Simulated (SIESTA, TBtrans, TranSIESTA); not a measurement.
# 7 atomic layers of CdS(001), S-terminated, between Au(100) leads (relaxed at zero bias, lead layers held): electron transport, part 3 of 4

Aim: how much does the transmission of 7 atomic layers of CdS(001), S-terminated, between Au(100) leads (relaxed at zero bias, lead layers held) hang on the level of theory, and what does each level cost? The current runs along the third cell vector; the first and last atoms are layers of the leads.

SIESTA 5.4.2, TranSIESTA 5.4.2 and TBtrans 5.4.2; PBE, numerical atomic orbitals (DZP), PseudoDojo norm-conserving files converted to PSML; other levels are named step by step (the session's first sound run).

So far, transmission at the Fermi level: step 5 (T(E) at 0 V) 0.0188. Also open channels of the lead: step 5 1.92.

**6. The junction at zero bias, case periodic cell**

This step: PBE, numerical atomic orbitals (DZP), PseudoDojo norm-conserving files converted to PSML; periodic run of the junction (SIESTA 5.4.2).

Changed here: periodic cell. A periodic run needs no contour and no self-energies in its cycle; at zero bias it agrees with the open one where the leads screen well.

File DEV.fdf:

```
SystemLabel DEV
NumberOfAtoms 33
NumberOfSpecies 3
%block ChemicalSpeciesLabel
  1 79 Au
  2 16 S
  3 48 Cd
%endblock ChemicalSpeciesLabel
LatticeConstant 1.0 Ang
%block LatticeVectors
  4.170000 0.000000 0.000000
  0.000000 4.170000 0.000000
  0.000000 0.000000 36.710092
%endblock LatticeVectors
AtomicCoordinatesFormat Ang
%block AtomicCoordinatesAndAtomicSpecies
  0.000000 0.000000 1.042500 1
  2.085000 2.085000 1.042500 1
  2.085000 0.000000 3.127500 1
  0.000000 2.085000 3.127500 1
  0.000000 0.000000 5.212500 1
  2.085000 2.085000 5.212500 1
  2.085000 0.000000 7.297500 1
  0.000000 2.085000 7.297500 1
  -0.000000 -0.000000 9.306216 1
  2.085000 2.085000 9.300360 1
  2.085000 0.000000 11.227250 1
  -0.000000 2.085000 11.406106 1
  0.000000 0.000000 13.037435 2
  2.085000 0.000000 14.484714 3
  2.085000 2.085000 15.897964 2
  0.000000 2.085000 17.312181 3
  0.000000 -0.000000 18.726483 2
  2.085000 -0.000000 20.140274 3
  2.085000 2.085000 21.589938 2
  2.085000 -0.000000 23.402805 1
  -0.000000 2.085000 23.224601 1
  0.000000 -0.000000 25.337054 1
  2.085000 2.085000 25.331319 1
  2.085000 -0.000000 27.368304 1
  0.000000 2.085000 27.371021 1
  0.000000 0.000000 29.412592 1
  2.085000 2.085000 29.412592 1
  2.085000 0.000000 31.497592 1
  0.000000 2.085000 31.497592 1
  0.000000 0.000000 33.582592 1
  2.085000 2.085000 33.582592 1
  2.085000 0.000000 35.667592 1
  0.000000 2.085000 35.667592 1
%endblock AtomicCoordinatesAndAtomicSpecies
XC.Functional GGA
XC.Authors PBE
PAO.BasisSize DZP
PAO.EnergyShift 0.01 Ry
PAO.SplitNorm 0.15
Mesh.Cutoff 300 Ry
ElectronicTemperature 300 K
Spin non-polarized
MaxSCFIterations 200
SCF.MustConverge true
SCF.DM.Tolerance 0.0001
SCF.H.Tolerance 0.001 eV
SCF.Mixer.Method Pulay
SCF.Mixer.Weight 0.05
SCF.Mixer.History 10
WriteMullikenPop 1
%block kgrid.MonkhorstPack
  6 0 0 0.0
  0 6 0 0.0
  0 0 2 0.0
%endblock kgrid.MonkhorstPack
%block TS.Elecs
  Left
  Right
%endblock TS.Elecs
%block TS.Elec.Left
  HS ELEC.TSHS
  DM-init bulk
  chemical-potential Left
  semi-inf-direction -A3
  electrode-position 1
  bulk true
  Eta 0.0001 eV
  Out-of-core true
  tbt.Out-of-core false
%endblock TS.Elec.Left
%block TS.Elec.Right
  HS ELEC.TSHS
  DM-init bulk
  chemical-potential Right
  semi-inf-direction +A3
  electrode-position end -1
  bulk true
  Eta 0.0001 eV
  Out-of-core true
  tbt.Out-of-core false
%endblock TS.Elec.Right
%block TS.ChemPots
  Left
  Right
%endblock TS.ChemPots
%block TS.ChemPot.Left
  mu V/2
  contour.eq
    begin
      C-Left
      T-Left
    end
%endblock TS.ChemPot.Left
%block TS.Contour.C-Left
  part circle
  from -130.0 eV + V/2 to -10 kT + V/2
  points 40
  method g-legendre
%endblock TS.Contour.C-Left
%block TS.Contour.T-Left
  part tail
  from prev to inf
  points 10
  method g-fermi
%endblock TS.Contour.T-Left
%block TS.ChemPot.Right
  mu -V/2
  contour.eq
    begin
      C-Right
      T-Right
    end
%endblock TS.ChemPot.Right
%block TS.Contour.C-Right
  part circle
  from -130.0 eV - V/2 to -10 kT - V/2
  points 40
  method g-legendre
%endblock TS.Contour.C-Right
%block TS.Contour.T-Right
  part tail
  from prev to inf
  points 10
  method g-fermi
%endblock TS.Contour.T-Right
TS.Elecs.Neglect.Principal true
TS.Contours.Eq.Pole 2.5 eV
%block TS.Contours.nEq
  neq
%endblock TS.Contours.nEq
%block TS.Contour.nEq.neq
  part line
  from -|V|/2 - 5 kT to |V|/2 + 5 kT
  delta 0.02 eV
  method mid-rule
%endblock TS.Contour.nEq.neq
Diag.ParallelOverK true
SaveElectrostaticPotential true
DM.UseSaveDM true
SolutionMethod diagon
TS.HS.Save true
```

Run with:

```
$ OMP_NUM_THREADS=1 mpirun -n 4 siesta DEV.fdf > periodic.scf0.out
```

Output:

```text
[...]
initatomlists: Number of atoms, orbitals, and projectors:     33   603   776
siesta: k-grid: Number of k-points = 46
Attempting to read DM from file... Failed...
InitMesh: MESH = 48 x 48 x 384 = 884736
[...]
iscf     Eharris(eV)        E_KS(eV)     FreeEng(eV)     dDmax    Ef(eV) dHmax(eV)
[...]
scf:   21  -120328.934291  -120328.934285  -120328.959333  0.000175 -1.969134  0.002658
   scf:   22  -120328.934291  -120328.934288  -120328.959337  0.000068 -1.969408  0.002814
   scf:   23  -120328.934303  -120328.934296  -120328.959341  0.000167 -1.969631  0.001317
   scf:   24  -120328.934300  -120328.934298  -120328.959342  0.000057 -1.969704  0.000988
[...]
SCF Convergence by DM+H criterion
max |DM_out - DM_in|         :     0.0000568966
max |H_out - H_in|      (eV) :     0.0009881493
SCF cycle converged after 24 iterations
siesta:         Total = -120328.934298
siesta:         Fermi =      -1.969704
Job completed
```

It took 4.7 min on 4 MPI ranks of Arm Neoverse V1, shared host; peak memory 1.2 GiB.

Counted from each run's Fermi level, the end layer's on-site energies lie 0.018 eV from those of the bulk electrode, a small step on average.

**7. T(E) at 0 V, case periodic cell**

This step: PBE, numerical atomic orbitals (DZP), PseudoDojo norm-conserving files converted to PSML; Hamiltonian of the periodic cell between leads' self-energies (TBtrans 5.4.2).

File TBT.fdf:

```
TS.Voltage 0 eV
TBT.HS DEV.TSHS
%block TBT.k
  12 0 0 0.0
  0 12 0 0.0
  0 0 1 0.0
%endblock TBT.k
%block TBT.Contour.line
  from -0.62 eV to 0.62 eV
  delta 0.04 eV
  method mid-rule
%endblock TBT.Contour.line
TBT.T.Bulk true
TBT.DOS.Gf true
TBT.T.Eig 0
TBT.Elecs.Eta 0.0001 eV
%include DEV.fdf
```

Run with:

```
$ OMP_NUM_THREADS=1 mpirun -n 4 tbtrans TBT.fdf > periodic.tbt0.out
```

Output:

```text
[set-up: chosen lines alone; mixer, timer, moment and ruler lines and repeats of a warning are left out throughout]
                           *  WELCOME TO TBtrans  *
reinit: Reading from file TBT.fdf
reinit: System Label: DEV
tbt: Number of transport k-points = 74
tbt: Electronic temperature (reference)             =  300.0000 K
tbt: No applied bias
tbt:           >> Electrodes <<
tbt: >> Left
tbt:   Chemical shift                               =    0.000000 eV
tbt:   Electronic temperature                       =  300.000000 K
[...]
tbt:   Electronic temperature                       =  300.000000 K
tbt:   Electrode self-energy imaginary Eta          =  0.1000E-03 eV
ts:              >> TBtrans contour <<
 Left principal cell is perfect!
 Right principal cell is perfect!
Region (17): [A]-device
  [ 9 -- 25 ]
  [ 1 -- 8 ]
  [ 9 -- 14 ]
  [ 26 -- 33 ]
  [ 19 -- 25 ]
Region (4): [TRI] device region
tbt: [memory] sum of electrode and sparse: 9.026 MB
tbt: Estimated file size of DEV.TBT.nc: 5.312 MB
[...]
Currents (ensure entire Fermi function window):
Left -> Right, V [V] / I [A]:  0.00000     V /  0.00000     A
Left -> Right, V [V] / P [W]:  0.00000     V /  0.00000     W
```

Wall time 3.8 min (4 MPI ranks); peak memory 0.21 GiB.

One spin. The transmission by energy, zero at the Fermi level:

| energy (eV) | transmission |
| --- | --- |
| -0.600 | 0.0245 |
| -0.560 | 0.0271 |
| -0.520 | 0.0245 |
| -0.480 | 0.0212 |
| -0.440 | 0.0196 |
| -0.400 | 0.0190 |
| -0.360 | 0.0184 |
| -0.320 | 0.0180 |
| -0.280 | 0.0176 |
| -0.240 | 0.0174 |
| -0.200 | 0.0172 |
| -0.160 | 0.0171 |
| -0.120 | 0.0171 |
| -0.080 | 0.0174 |
| -0.040 | 0.0177 |
| 0.000 | 0.0180 |
| 0.040 | 0.0183 |
| 0.080 | 0.0186 |
| 0.120 | 0.0190 |
| 0.160 | 0.0195 |
| 0.200 | 0.0199 |
| 0.240 | 0.0205 |
| 0.280 | 0.0211 |
| 0.320 | 0.0218 |
| 0.360 | 0.0225 |
| 0.400 | 0.0233 |
| 0.440 | 0.0242 |
| 0.480 | 0.0252 |
| 0.520 | 0.0263 |
| 0.560 | 0.0275 |
| 0.600 | 0.0289 |

The conductance is 0.0180 G0, 4.6 % under that of the case PBE, DZP. The thermopower is negative, since T(E) rises through the Fermi level. Per area that is a resistance of 0.125 Ω µm².

**8. The junction at zero bias, case basis SZP, periodic cell**

This step: PBE, numerical atomic orbitals (SZP), PseudoDojo norm-conserving files converted to PSML; periodic run of the junction (SIESTA 5.4.2).

Changed here: basis SZP, periodic cell. A smaller basis is cheaper as a rule and a larger one more complete; the conductance shows what that is worth. The electrode was run again at this level first.

DEV.fdf, as its differences from that of step 6:

```diff
@@ -52,3 +52,3 @@
 XC.Authors PBE
-PAO.BasisSize DZP
+PAO.BasisSize SZP
 PAO.EnergyShift 0.01 Ry
```

Run with:

```
$ OMP_NUM_THREADS=1 mpirun -n 4 siesta DEV.fdf > szp.scf0.out
```

Output:

```text
[...]
initatomlists: Number of atoms, orbitals, and projectors:     33   413   776
siesta: k-grid: Number of k-points = 46
Attempting to read DM from file... Failed...
InitMesh: MESH = 48 x 48 x 384 = 884736
[...]
iscf     Eharris(eV)        E_KS(eV)     FreeEng(eV)     dDmax    Ef(eV) dHmax(eV)
[...]
scf:   26  -120316.053985  -120316.053981  -120316.076743  0.000081 -1.887311  0.001701
   scf:   27  -120316.053984  -120316.053982  -120316.076743  0.000040 -1.887329  0.001451
   scf:   28  -120316.053984  -120316.053983  -120316.076743  0.000021 -1.887338  0.001114
   scf:   29  -120316.053985  -120316.053984  -120316.076743  0.000011 -1.887414  0.000562
[...]
SCF Convergence by DM+H criterion
max |DM_out - DM_in|         :     0.0000108556
max |H_out - H_in|      (eV) :     0.0005615340
SCF cycle converged after 29 iterations
siesta:         Total = -120316.053984
siesta:         Fermi =      -1.887414
Job completed
```

It took 2.2 min on 4 MPI ranks; peak memory 1.1 GiB.

Counted from each run's Fermi level, the end layer's on-site energies lie 0.025 eV from those of the bulk electrode, a small step on average. The largest force on an atom between the electrode layers is 0.52 eV/Å.

**9. T(E) at 0 V, case basis SZP, periodic cell**

This step: PBE, numerical atomic orbitals (SZP), PseudoDojo norm-conserving files converted to PSML; Hamiltonian of the periodic cell between leads' self-energies (TBtrans 5.4.2).

TBT.fdf is that of step 7.

Run with:

```
$ OMP_NUM_THREADS=1 mpirun -n 4 tbtrans TBT.fdf > szp.tbt0.out
```

Output:

```text
[set-up: chosen lines alone; mixer, timer, moment and ruler lines and repeats of a warning are left out throughout]
                           *  WELCOME TO TBtrans  *
reinit: Reading from file TBT.fdf
reinit: System Label: DEV
tbt: Number of transport k-points = 74
tbt: Electronic temperature (reference)             =  300.0000 K
tbt: No applied bias
tbt:           >> Electrodes <<
tbt: >> Left
tbt:   Chemical shift                               =    0.000000 eV
tbt:   Electronic temperature                       =  300.000000 K
[...]
tbt:   Electronic temperature                       =  300.000000 K
tbt:   Electrode self-energy imaginary Eta          =  0.1000E-03 eV
ts:              >> TBtrans contour <<
 Left principal cell is perfect!
 Right principal cell is perfect!
Region (17): [A]-device
  [ 9 -- 25 ]
  [ 1 -- 8 ]
  [ 9 -- 14 ]
  [ 26 -- 33 ]
  [ 19 -- 25 ]
Region (4): [TRI] device region
tbt: [memory] sum of electrode and sparse: 5.438 MB
tbt: Estimated file size of DEV.TBT.nc: 3.648 MB
[...]
Currents (ensure entire Fermi function window):
Left -> Right, V [V] / I [A]:  0.00000     V /  0.00000     A
Left -> Right, V [V] / P [W]:  0.00000     V /  0.00000     W
```

The job ended after 78 s (4 MPI ranks; peak memory 0.2 GiB).

One spin. Table of transmission by energy, zero at the Fermi level:

energy (eV), transmission and a bar from the least value:
```
   -0.600     0.0189 ##############################
   -0.560     0.0160 ##################
   -0.520     0.0146 #############
   -0.480     0.0137 #########
   -0.440     0.0132 #######
   -0.400     0.0129 #####
   -0.360     0.0125 ####
   -0.320     0.0122 ###
   -0.280     0.0120 ##
   -0.240     0.0118 #
   -0.200     0.0117 
   -0.160     0.0116 
   -0.120     0.0117 
   -0.080     0.0118 #
   -0.040     0.0119 #
    0.000     0.0120 ##
    0.040     0.0121 ##
    0.080     0.0122 ###
    0.120     0.0124 ###
    0.160     0.0126 ####
    0.200     0.0129 #####
    0.240     0.0131 ######
    0.280     0.0134 ########
    0.320     0.0138 #########
    0.360     0.0141 ###########
    0.400     0.0146 ############
    0.440     0.0150 ##############
    0.480     0.0155 ################
    0.520     0.0160 ##################
    0.560     0.0167 #####################
    0.600     0.0174 ########################
```

The conductance is 0.0120 G0, 0.64 times that of the case PBE, DZP. The thermopower is negative, since T(E) rises through the Fermi level. Per area that is a resistance of 0.187 Ω µm².

**10. The junction at zero bias, case functional LDA, periodic cell**

This step: LDA, numerical atomic orbitals (DZP), PseudoDojo norm-conserving files converted to PSML; periodic run of the junction (SIESTA 5.4.2).

Changed here: functional LDA, periodic cell. The functional moves the levels of the channel against the Fermi level. The electrode was run again at this level first.

DEV.fdf, as its differences from that of step 8:

```diff
@@ -50,5 +50,5 @@
 %endblock AtomicCoordinatesAndAtomicSpecies
-XC.Functional GGA
-XC.Authors PBE
-PAO.BasisSize SZP
+XC.Functional LDA
+XC.Authors PW92
+PAO.BasisSize DZP
 PAO.EnergyShift 0.01 Ry
```

Run with:

```
$ OMP_NUM_THREADS=1 mpirun -n 4 siesta DEV.fdf > lda.scf0.out
```

Output:

```text
[...]
initatomlists: Number of atoms, orbitals, and projectors:     33   603   776
siesta: k-grid: Number of k-points = 46
Attempting to read DM from file... Failed...
InitMesh: MESH = 48 x 48 x 384 = 884736
[...]
iscf     Eharris(eV)        E_KS(eV)     FreeEng(eV)     dDmax    Ef(eV) dHmax(eV)
[...]
scf:   23  -119868.509794  -119868.509784  -119868.534567  0.000239 -2.364127  0.001745
   scf:   24  -119868.509785  -119868.509785  -119868.534567  0.000034 -2.364196  0.001723
   scf:   25  -119868.509788  -119868.509786  -119868.534568  0.000073 -2.364373  0.001166
   scf:   26  -119868.509788  -119868.509787  -119868.534568  0.000048 -2.364497  0.000797
[...]
SCF Convergence by DM+H criterion
max |DM_out - DM_in|         :     0.0000484913
max |H_out - H_in|      (eV) :     0.0007969865
SCF cycle converged after 26 iterations
siesta:         Total = -119868.509787
siesta:         Fermi =      -2.364497
Job completed
```

Run time: 4.9 min. Hardware: 4 MPI ranks; peak memory 1.2 GiB.

Counted from each run's Fermi level, the end layer's on-site energies lie 0.022 eV from those of the bulk electrode, a small step on average. The largest force on an atom between the electrode layers is 0.37 eV/Å.

**11. Transmission at zero bias, case functional LDA, periodic cell**

This step: LDA, numerical atomic orbitals (DZP), PseudoDojo norm-conserving files converted to PSML; Hamiltonian of the periodic cell between leads' self-energies (TBtrans 5.4.2).

TBT.fdf is that of step 9.

Run with:

```
$ OMP_NUM_THREADS=1 mpirun -n 4 tbtrans TBT.fdf > lda.tbt0.out
```

Output:

```text
[set-up: chosen lines alone; mixer, timer, moment and ruler lines and repeats of a warning are left out throughout]
                           *  WELCOME TO TBtrans  *
reinit: Reading from file TBT.fdf
reinit: System Label: DEV
tbt: Number of transport k-points = 74
tbt: Electronic temperature (reference)             =  300.0000 K
tbt: No applied bias
tbt:           >> Electrodes <<
tbt: >> Left
tbt:   Chemical shift                               =    0.000000 eV
tbt:   Electronic temperature                       =  300.000000 K
[...]
tbt:   Chemical shift                               =    0.000000 eV
tbt:   Electronic temperature                       =  300.000000 K
tbt:   Electrode self-energy imaginary Eta          =  0.1000E-03 eV
ts:              >> TBtrans contour <<
 Left principal cell is perfect!
 Right principal cell is perfect!
Region (17): [A]-device
  [ 9 -- 25 ]
  [ 1 -- 8 ]
  [ 9 -- 14 ]
  [ 26 -- 33 ]
Region (4): [TRI] device region
tbt: [memory] sum of electrode and sparse: 8.947 MB
tbt: Estimated file size of DEV.TBT.nc: 5.312 MB
[...]
Currents (ensure entire Fermi function window):
Left -> Right, V [V] / I [A]:  0.00000     V /  0.00000     A
Left -> Right, V [V] / P [W]:  0.00000     V /  0.00000     W
```

Wall time 3.8 min (4 MPI ranks); peak memory 0.21 GiB.

One spin. Table of transmission by energy, zero at the Fermi level:

energy (eV), transmission and a bar from the least value:
```
   -0.600     0.0354 #################
   -0.560     0.0302 ########
   -0.520     0.0361 ##################
   -0.480     0.0369 ###################
   -0.440     0.0309 #########
   -0.400     0.0284 ######
   -0.360     0.0271 ###
   -0.320     0.0263 ##
   -0.280     0.0257 #
   -0.240     0.0254 #
   -0.200     0.0251 
   -0.160     0.0250 
   -0.120     0.0255 #
   -0.080     0.0258 #
   -0.040     0.0261 ##
    0.000     0.0265 ###
    0.040     0.0270 ###
    0.080     0.0276 ####
    0.120     0.0282 #####
    0.160     0.0289 ######
    0.200     0.0297 ########
    0.240     0.0305 #########
    0.280     0.0315 ##########
    0.320     0.0325 ############
    0.360     0.0336 ##############
    0.400     0.0349 ################
    0.440     0.0363 ##################
    0.480     0.0378 #####################
    0.520     0.0395 #######################
    0.560     0.0414 ##########################
    0.600     0.0436 ##############################
```

The conductance is 0.0266 G0, 41 % over that of the case PBE, DZP. The thermopower is negative, since T(E) rises through the Fermi level. Per area that is a resistance of 0.0844 Ω µm².

**12. The junction at zero bias**

This step: PBE, numerical atomic orbitals (DZP), PseudoDojo norm-conserving files converted to PSML; periodic run of the junction (SIESTA 5.4.2).

 The transverse mesh named in this case acts in the transmission step alone.

DEV.fdf, as its differences from that of step 10:

```diff
@@ -50,4 +50,4 @@
 %endblock AtomicCoordinatesAndAtomicSpecies
-XC.Functional LDA
-XC.Authors PW92
+XC.Functional GGA
+XC.Authors PBE
 PAO.BasisSize DZP
```

Run with:

```
$ OMP_NUM_THREADS=1 mpirun -n 4 siesta DEV.fdf > dense.scf0.out
```

Output:

```text
[...]
initatomlists: Number of atoms, orbitals, and projectors:     33   603   776
siesta: k-grid: Number of k-points = 46
Attempting to read DM from file... Failed...
InitMesh: MESH = 48 x 48 x 384 = 884736
[...]
iscf     Eharris(eV)        E_KS(eV)     FreeEng(eV)     dDmax    Ef(eV) dHmax(eV)
[...]
scf:   21  -120328.934291  -120328.934285  -120328.959333  0.000175 -1.969134  0.002658
   scf:   22  -120328.934291  -120328.934288  -120328.959337  0.000068 -1.969408  0.002814
   scf:   23  -120328.934303  -120328.934296  -120328.959341  0.000167 -1.969631  0.001317
   scf:   24  -120328.934300  -120328.934298  -120328.959342  0.000057 -1.969704  0.000988
[...]
SCF Convergence by DM+H criterion
max |DM_out - DM_in|         :     0.0000568966
max |H_out - H_in|      (eV) :     0.0009881493
SCF cycle converged after 24 iterations
siesta:         Total = -120328.934298
siesta:         Fermi =      -1.969704
Job completed
```

Run time: 4.5 min. Hardware: 4 MPI ranks; peak memory 1.2 GiB.

Counted from each run's Fermi level, the end layer's on-site energies lie 0.018 eV from those of the bulk electrode, a small step on average.

(Part 3 of 4 ends here.)

[Logs are printed without paths, hosts, clocks, repeated set-up lines and the standing remarks that a program may print on its own settings, such as how far it seeks lower states.]

[Hosts, paths, dates, database ids (printed as entryN), source tags and the programs' standing remarks are cut or masked in the printed files.]

[The hand estimate by Mott's formula is printed only where it lies within 25 % of the full integral.]
